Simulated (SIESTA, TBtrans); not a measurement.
# Transport through 2 layers of CaO(001) between Nb(100) leads (relaxed at zero bias, lead layers held), first of a series, part 3 of 3

Aim: the trend of the conductance over a series that starts from 2 layers of CaO(001) between Nb(100) leads (relaxed at zero bias, lead layers held). The current runs along the third cell vector; the first and last atoms are layers of the leads.

SIESTA 5.4.2 and TBtrans 5.4.2; PBE, numerical atomic orbitals (DZP), PseudoDojo norm-conserving files converted to PSML; Green functions with half-infinite leads (the session's first sound run).

So far, conductance (G₀): step 5 (T(E) at 0 V, 16 atoms, case layers 2) 0.0151. Also open channels of the lead: step 5 2.68.

## (7) Transmission at zero bias, 19 atoms, case layers 3

This step: PBE, numerical atomic orbitals (DZP), PseudoDojo norm-conserving files converted to PSML; Hamiltonian of the periodic cell between leads' self-energies (TBtrans 5.4.2).

TBT.fdf

```
TS.Voltage 0 eV
TBT.HS DEV.TSHS
%block TBT.k
  16 0 0 0.0
  0 16 0 0.0
  0 0 1 0.0
%endblock TBT.k
%block TBT.Contour.line
  from -1.02 eV to 1.02 eV
  delta 0.04 eV
  method mid-rule
%endblock TBT.Contour.line
TBT.T.Bulk true
TBT.DOS.Gf true
TBT.T.Eig 0
TBT.Elecs.Eta 0.0001 eV
%include DEV.fdf
```

Run with:

```bash
OMP_NUM_THREADS=1 mpirun -n 4 tbtrans TBT.fdf > s1.tbt0.out
```

The log of the run:

```text
[set-up: chosen lines alone; mixer, timer, moment and ruler lines and repeats of a warning are left out throughout]
                           *  WELCOME TO TBtrans  *
reinit: Reading from file TBT.fdf
reinit: System Label: DEV
tbt: Number of transport k-points = 130
tbt: Electronic temperature (reference)             =  300.0000 K
tbt: No applied bias
tbt:           >> Electrodes <<
tbt: >> Left
tbt:   Chemical shift                               =    0.000000 eV
tbt:   Electronic temperature                       =  300.000000 K
[...]
tbt:   Chemical shift                               =    0.000000 eV
tbt:   Electronic temperature                       =  300.000000 K
tbt:   Electrode self-energy imaginary Eta          =  0.1000E-03 eV
ts:              >> TBtrans contour <<
 Left principal cell is perfect!
 Right principal cell is perfect!
Region (11): [A]-device
  [ 5 -- 15 ]
  [ 1 -- 4 ]
  [ 16 -- 19 ]
  [ 12 -- 15 ]
Region (3): [TRI] device region
tbt: [memory] sum of electrode and sparse: 8.802 MB
tbt: Estimated file size of DEV.TBT.nc: 8.001 MB
[...]
Currents (ensure entire Fermi function window):
Left -> Right, V [V] / I [A]:  0.00000     V /  0.00000     A
Left -> Right, V [V] / P [W]:  0.00000     V /  0.00000     W
```

It took 93 s on 4 MPI ranks of Arm Neoverse V1, shared host; peak memory 0.21 GiB.

One spin. Transmission against energy, zero at the Fermi level:

```csv
energy (eV),transmission
-1.000,2.7e-4
-0.920,2.5e-4
-0.880,0.00482
-0.800,2.2e-4
-0.720,2.5e-4
-0.640,6.7e-4
-0.600,6.6e-4
-0.520,3.9e-4
-0.440,3.8e-4
-0.360,0.00174
-0.320,4.3e-4
-0.240,8.4e-4
-0.160,0.00152
-0.120,0.00137
-0.040,5.5e-4
0.000,4.7e-4
0.040,4.7e-4
0.120,7.0e-4
0.160,0.00132
0.240,0.00103
0.280,0.0114
0.320,0.00163
0.360,0.00291
0.440,8.8e-4
0.520,5.3e-4
0.600,0.00113
0.640,0.00163
0.720,5.8e-4
0.800,0.00131
0.880,0.0129
0.920,0.0189
1.000,0.0222
```

The conductance is 6.2e-4 G0, 0.041 times that of the case layers 2. That is a thermal mean; T at the Fermi level itself gives 4.7e-4 G0, and T(E) is not smooth near it. Per area that is a resistance of 2.30 Ω µm².

## (8) T(E) at 0 V, 20 atoms, case layers 4

System of this step: 4 layers of CaO(001) between Nb(100) leads as built, then relaxed. The cell holds 20 atoms: 12 Nb, 4 O and 4 Ca. Cell: a = 3.320 Å, b = 3.320 Å, c = 29.980 Å, α = 90.0°, β = 90.0°, γ = 90.0°. Regions: left electrode layer, 4 atoms (4 Nb); scattering region, 12 atoms (4 Nb, 4 O and 4 Ca); right electrode layer, 4 atoms (4 Nb). The structure's axis is c.

Changed here: layers 4. The self-consistent run for this step, of the same form as before, is left out; it ended after 29 cycles.

TBT.fdf is that of step 7.

Run with:

```bash
OMP_NUM_THREADS=1 mpirun -n 4 tbtrans TBT.fdf > s2.tbt0.out
```

The log of the run:

```text
[set-up: chosen lines alone; mixer, timer, moment and ruler lines and repeats of a warning are left out throughout]
                           *  WELCOME TO TBtrans  *
reinit: Reading from file TBT.fdf
reinit: System Label: DEV
tbt: Number of transport k-points = 130
tbt: Electronic temperature (reference)             =  300.0000 K
tbt: No applied bias
tbt:           >> Electrodes <<
tbt: >> Left
tbt:   Chemical shift                               =    0.000000 eV
tbt:   Electronic temperature                       =  300.000000 K
[...]
tbt:   Chemical shift                               =    0.000000 eV
tbt:   Electronic temperature                       =  300.000000 K
tbt:   Electrode self-energy imaginary Eta          =  0.1000E-03 eV
ts:              >> TBtrans contour <<
 Left principal cell is perfect!
 Right principal cell is perfect!
Region (12): [A]-device
  [ 5 -- 16 ]
  [ 1 -- 4 ]
  [ 17 -- 20 ]
  [ 12 -- 16 ]
Region (3): [TRI] device region
tbt: [memory] sum of electrode and sparse: 8.677 MB
tbt: Estimated file size of DEV.TBT.nc: 8.077 MB
[...]
Currents (ensure entire Fermi function window):
Left -> Right, V [V] / I [A]:  0.00000     V /  0.00000     A
Left -> Right, V [V] / P [W]:  0.00000     V /  0.00000     W
```

Elapsed: 95 s, on 4 MPI ranks; peak memory 0.22 GiB.

One spin. The transmission by energy, zero at the Fermi level:

```csv
energy (eV),transmission
-1.000,8.5e-6
-0.920,3.4e-5
-0.800,1.1e-5
-0.720,1.3e-5
-0.600,9.3e-5
-0.520,3.2e-5
-0.440,5.4e-5
-0.320,3.2e-5
-0.240,7.2e-5
-0.160,1.6e-4
-0.040,6.9e-5
0.000,6.1e-5
0.040,8.0e-5
0.080,0.00868
0.160,1.5e-4
0.240,1.2e-4
0.280,0.0111
0.320,7.2e-5
0.440,1.3e-4
0.520,2.8e-5
0.600,7.8e-5
0.720,2.9e-4
0.800,0.00104
0.920,0.0133
1.000,0.0198
```

The conductance is 4.0e-4 G0, 0.027 times that of the case layers 2. That is a thermal mean; T at the Fermi level itself gives 6.1e-5 G0, and T(E) is not smooth near it. One point of the energy grid, at +0.08 eV, carries about 86 % of the thermally weighted sum, so the grid doesn't resolve T(E) there and the value is uncertain. Per area that is a resistance of 3.51 Ω µm².

## (9) T(E) at 0 V, 23 atoms, case layers 5

System of this step: 5 layers of CaO(001) between Nb(100) leads as built, then relaxed. The cell holds 23 atoms: 13 Nb, 5 O and 5 Ca. Cell: a = 3.320 Å, b = 3.320 Å, c = 34.080 Å, α = 90.0°, β = 90.0°, γ = 90.0°. Regions: left electrode layer, 4 atoms (4 Nb); scattering region, 15 atoms (5 Nb, 5 O and 5 Ca); right electrode layer, 4 atoms (4 Nb). The structure's axis is c.

Changed here: layers 5. The self-consistent run for this step, of the same form as before, is left out; it ended after 30 cycles.

TBT.fdf is that of step 8.

Run with:

```bash
OMP_NUM_THREADS=1 mpirun -n 4 tbtrans TBT.fdf > s3.tbt0.out
```

The log of the run:

```text
[set-up: chosen lines alone; mixer, timer, moment and ruler lines and repeats of a warning are left out throughout]
                           *  WELCOME TO TBtrans  *
reinit: Reading from file TBT.fdf
reinit: System Label: DEV
tbt: Number of transport k-points = 130
tbt: Electronic temperature (reference)             =  300.0000 K
tbt: No applied bias
tbt:           >> Electrodes <<
tbt: >> Left
tbt:   Chemical shift                               =    0.000000 eV
tbt:   Electronic temperature                       =  300.000000 K
[...]
tbt:   Chemical shift                               =    0.000000 eV
tbt:   Electronic temperature                       =  300.000000 K
tbt:   Electrode self-energy imaginary Eta          =  0.1000E-03 eV
ts:              >> TBtrans contour <<
 Left principal cell is perfect!
 Right principal cell is perfect!
Region (15): [A]-device
  [ 5 -- 19 ]
  [ 1 -- 4 ]
  [ 20 -- 23 ]
  [ 16 -- 19 ]
Region (4): [TRI] device region
tbt: [memory] sum of electrode and sparse: 9.467 MB
tbt: Estimated file size of DEV.TBT.nc: 9.115 MB
[...]
Currents (ensure entire Fermi function window):
Left -> Right, V [V] / I [A]:  0.00000     V /  0.00000     A
Left -> Right, V [V] / P [W]:  0.00000     V /  0.00000     W
```

The job ended after 99 s (4 MPI ranks; peak memory 0.23 GiB).

One spin. The transmission by energy, zero at the Fermi level:

```csv
energy (eV),transmission
-1.000,6.7e-6
-0.920,3.3e-6
-0.880,2.4e-5
-0.800,3.0e-6
-0.720,2.8e-6
-0.640,9.7e-6
-0.600,1.3e-5
-0.520,6.8e-6
-0.440,3.4e-5
-0.360,1.7e-5
-0.320,6.3e-6
-0.240,1.2e-5
-0.160,2.6e-5
-0.120,3.0e-5
-0.040,1.5e-5
0.000,1.6e-5
0.040,2.2e-5
0.120,0.00132
0.160,7.9e-5
0.240,4.4e-5
0.280,0.00681
0.320,1.2e-4
0.360,3.6e-4
0.440,1.7e-5
0.520,7.9e-6
0.600,2.2e-5
0.640,5.5e-5
0.720,1.6e-4
0.800,8.6e-4
0.880,0.00721
0.920,0.0148
0.960,0.0166
1.000,0.0103
```

The conductance is 6.5e-5 G0, 0.0043 times that of the case layers 2. That is a thermal mean; T at the Fermi level itself gives 1.6e-5 G0, and T(E) is not smooth near it. Per area that is a resistance of 21.9 Ω µm².

## (10) T(E) at 0 V, 24 atoms, case layers 6

System of this step: 6 layers of CaO(001) between Nb(100) leads as built, then relaxed. The cell holds 24 atoms: 12 Nb, 6 O and 6 Ca. Its edges and angles: a = 3.320 Å, b = 3.320 Å, c = 34.860 Å, α = 90.0°, β = 90.0°, γ = 90.0°. Regions: left electrode layer, 4 atoms (4 Nb); scattering region, 16 atoms (4 Nb, 6 O and 6 Ca); right electrode layer, 4 atoms (4 Nb). The structure's axis is c.

Changed here: layers 6. The self-consistent run for this step, of the same form as before, is left out; it ended after 29 cycles.

TBT.fdf is that of step 9.

Run with:

```bash
OMP_NUM_THREADS=1 mpirun -n 4 tbtrans TBT.fdf > s4.tbt0.out
```

The log of the run:

```text
[set-up: chosen lines alone; mixer, timer, moment and ruler lines and repeats of a warning are left out throughout]
                           *  WELCOME TO TBtrans  *
reinit: Reading from file TBT.fdf
reinit: System Label: DEV
tbt: Number of transport k-points = 130
tbt: Electronic temperature (reference)             =  300.0000 K
tbt: No applied bias
tbt:           >> Electrodes <<
tbt: >> Left
tbt:   Chemical shift                               =    0.000000 eV
tbt:   Electronic temperature                       =  300.000000 K
[...]
tbt:   Chemical shift                               =    0.000000 eV
tbt:   Electronic temperature                       =  300.000000 K
tbt:   Electrode self-energy imaginary Eta          =  0.1000E-03 eV
ts:              >> TBtrans contour <<
 Left principal cell is perfect!
 Right principal cell is perfect!
Region (16): [A]-device
  [ 5 -- 20 ]
  [ 1 -- 4 ]
  [ 21 -- 24 ]
  [ 16 -- 20 ]
Region (4): [TRI] device region
tbt: [memory] sum of electrode and sparse: 9.328 MB
tbt: Estimated file size of DEV.TBT.nc: 9.190 MB
[...]
Currents (ensure entire Fermi function window):
Left -> Right, V [V] / I [A]:  0.00000     V /  0.00000     A
Left -> Right, V [V] / P [W]:  0.00000     V /  0.00000     W
```

Run time: 100 s. Hardware: 4 MPI ranks; peak memory 0.23 GiB.

One spin. The transmission by energy, zero at the Fermi level:

```csv
energy (eV),transmission
-1.000,1.9e-6
-0.920,2.1e-5
-0.800,7.7e-7
-0.720,7.6e-7
-0.600,2.5e-6
-0.520,1.3e-6
-0.480,0.00428
-0.440,1.1e-6
-0.320,1.2e-6
-0.240,1.9e-6
-0.160,4.6e-6
-0.040,3.2e-6
0.000,3.5e-6
0.040,7.4e-6
0.080,0.00209
0.160,2.3e-5
0.240,1.9e-5
0.320,1.8e-5
0.440,3.9e-6
0.520,1.8e-6
0.600,6.3e-6
0.720,6.8e-5
0.800,4.1e-4
0.920,0.0112
0.960,0.0174
1.000,0.0111
```

The conductance is 7.7e-5 G0, 0.0051 times that of the case layers 2. That is a thermal mean; T at the Fermi level itself gives 3.5e-6 G0, and T(E) is not smooth near it. One point of the energy grid, at +0.08 eV, carries about 93 % of the thermally weighted sum, so the grid doesn't resolve T(E) there and the value is uncertain. Per area that is a resistance of 18.5 Ω µm².

## (11) T(E) at 0 V, 27 atoms, case layers 7

System of this step: 7 layers of CaO(001) between Nb(100) leads as built, then relaxed. The cell holds 27 atoms: 13 Nb, 7 O and 7 Ca. Its edges and angles: a = 3.320 Å, b = 3.320 Å, c = 38.960 Å, α = 90.0°, β = 90.0°, γ = 90.0°. Regions: left electrode layer, 4 atoms (4 Nb); scattering region, 19 atoms (5 Nb, 7 O and 7 Ca); right electrode layer, 4 atoms (4 Nb). The structure's axis is c.

Changed here: layers 7. The self-consistent run for this step, of the same form as before, is left out; it ended after 30 cycles.

TBT.fdf is that of step 10.

Run with:

```bash
OMP_NUM_THREADS=1 mpirun -n 4 tbtrans TBT.fdf > s5.tbt0.out
```

The log of the run:

```text
[set-up: chosen lines alone; mixer, timer, moment and ruler lines and repeats of a warning are left out throughout]
                           *  WELCOME TO TBtrans  *
reinit: Reading from file TBT.fdf
reinit: System Label: DEV
tbt: Number of transport k-points = 130
tbt: Electronic temperature (reference)             =  300.0000 K
tbt: No applied bias
tbt:           >> Electrodes <<
tbt: >> Left
tbt:   Chemical shift                               =    0.000000 eV
tbt:   Electronic temperature                       =  300.000000 K
[...]
tbt:   Chemical shift                               =    0.000000 eV
tbt:   Electronic temperature                       =  300.000000 K
tbt:   Electrode self-energy imaginary Eta          =  0.1000E-03 eV
ts:              >> TBtrans contour <<
 Left principal cell is perfect!
 Right principal cell is perfect!
Region (19): [A]-device
  [ 5 -- 23 ]
  [ 1 -- 4 ]
  [ 24 -- 27 ]
  [ 20 -- 23 ]
Region (4): [TRI] device region
tbt: [memory] sum of electrode and sparse: 10.130 MB
tbt: Estimated file size of DEV.TBT.nc: 10.228 MB
[...]
Currents (ensure entire Fermi function window):
Left -> Right, V [V] / I [A]:  0.00000     V /  0.00000     A
Left -> Right, V [V] / P [W]:  0.00000     V /  0.00000     W
```

The job ended after 1.7 min (4 MPI ranks; peak memory 0.25 GiB).

One spin. The transmission by energy, zero at the Fermi level:

```csv
energy (eV),transmission
-1.000,5.4e-7
-0.920,2.9e-7
-0.800,2.4e-7
-0.720,2.2e-7
-0.600,3.6e-7
-0.520,2.5e-7
-0.440,2.7e-7
-0.320,2.8e-7
-0.240,4.0e-7
-0.160,8.0e-7
-0.040,6.4e-7
0.000,7.2e-7
0.040,1.3e-6
0.160,3.3e-6
0.240,1.9e-6
0.320,3.7e-6
0.440,7.8e-7
0.520,4.2e-7
0.600,1.6e-6
0.720,1.9e-5
0.800,1.2e-4
0.920,0.00472
1.000,0.0147
```

The conductance is 5.0e-6 G0, 3.3e-4 times that of the case layers 2. That is a thermal mean; T at the Fermi level itself gives 7.2e-7 G0. One point of the energy grid, at +0.08 eV, carries about 56 % of the thermally weighted sum, so the grid doesn't resolve T(E) there and the value is uncertain. Per area that is a resistance of 287 Ω µm².

## (12) The series together

The series side by side:

```csv
case,conductance (G₀)
layers 2,0.01513
layers 3,6.20e-4
layers 4,4.05e-4
layers 5,6.50e-5
layers 6,7.70e-5
layers 7,4.96e-6
```

The runs together. The transmission by energy, zero at the Fermi level:

```csv
energy (eV),layers 2,layers 3,layers 4,layers 5,layers 6,layers 7
-1.000,0.0110,2.7e-4,8.5e-6,6.7e-6,1.9e-6,5.4e-7
-0.880,0.0165,0.00482,4.6e-5,2.4e-5,1.3e-6,2.3e-6
-0.840,0.00719,2.9e-4,1.4e-5,4.2e-6,1.1e-6,3.8e-7
-0.720,0.00573,2.5e-4,1.3e-5,2.8e-6,7.6e-7,2.2e-7
-0.560,0.00683,4.5e-4,3.7e-5,8.5e-6,1.3e-6,2.8e-7
-0.440,0.00658,3.8e-4,5.4e-5,3.4e-5,1.1e-6,2.7e-7
-0.280,0.00763,5.6e-4,4.4e-5,7.9e-6,1.4e-6,3.1e-7
-0.160,0.0109,0.00152,1.6e-4,2.6e-5,4.6e-6,8.0e-7
0.000,0.00808,4.7e-4,6.1e-5,1.6e-5,3.5e-6,7.2e-7
0.040,0.0374,4.7e-4,8.0e-5,2.2e-5,7.4e-6,1.3e-6
0.160,0.0422,0.00132,1.5e-4,7.9e-5,2.3e-5,3.3e-6
0.280,0.106,0.0114,0.0111,0.00681,5.1e-4,2.8e-4
0.440,0.0510,8.8e-4,1.3e-4,1.7e-5,3.9e-6,7.8e-7
0.560,0.00964,5.8e-4,4.0e-5,1.0e-5,2.9e-6,6.7e-7
0.720,0.00760,5.8e-4,2.9e-4,1.6e-4,6.8e-5,1.9e-5
0.840,0.00734,0.00196,0.00199,0.00205,0.00103,3.0e-4
1.000,0.0417,0.0222,0.0198,0.0103,0.0111,0.0147
```

## (13) The series

This step: conductance over a series of junctions (SIESTA post-processed).

The members are gathered to read the trend.

Table of conductance by layers:

```csv
layers,"conductance (G0 = 2e²/h, a cell)"
2.00,0.0151
3.00,6.2e-4
4.00,4.0e-4
5.00,6.5e-5
6.00,7.7e-5
7.00,5.0e-6
```

## (14) Results

| Property | Result |
| --- | --- |
| conductance, layers 2 | 0.0151 G₀ |
| conductance, layers 7 | 5.0e-6 G₀ |
| largest force component left on a free atom in the relaxation shown, at its settings | 0.0381 eV/Å |

**Reading.** The conductance goes from 0.0151 to 5.0e-6 G0 as the number of layers goes from 2 to 7, falling but for a rise from 5 to 6. Narrow spikes of T(E) on this mesh rule some members, so no decay constant is fitted. In the case layers 2 the junction passes 0.55 % of what the lead's channels allow, which is tunnelling. A band edge or a sharp feature lies within a few thermal energies of the Fermi level, so the conductance differs from T(E_F), and it and the thermopower move with small shifts of the levels. In the case layers 6 T(E) doesn't run one way near the Fermi level; it lies from 3.2e-6 to 0.0021 within 0.08 eV. The transverse mesh and the energy step were not refined, so the conductance is not shown to be converged. The barrier is strained to the lead's lattice, with one termination and registry; semilocal functionals give it too small a gap. Of the session's 28 records, 17 are not shown: repeated electrode runs and relaxations, cycles of the same form as earlier ones, some side tests of settings, or summaries that rest on unsound runs.

[Logs are printed without paths, hosts, clocks, repeated set-up lines and the standing remarks that a program may print on its own settings, such as how far it seeks lower states.]

[Hosts, paths, dates, database ids (printed as entryN), source tags and the programs' standing remarks are cut or masked in the printed files.]

[The hand estimate by Mott's formula is printed only where it lies within 25 % of the full integral.]
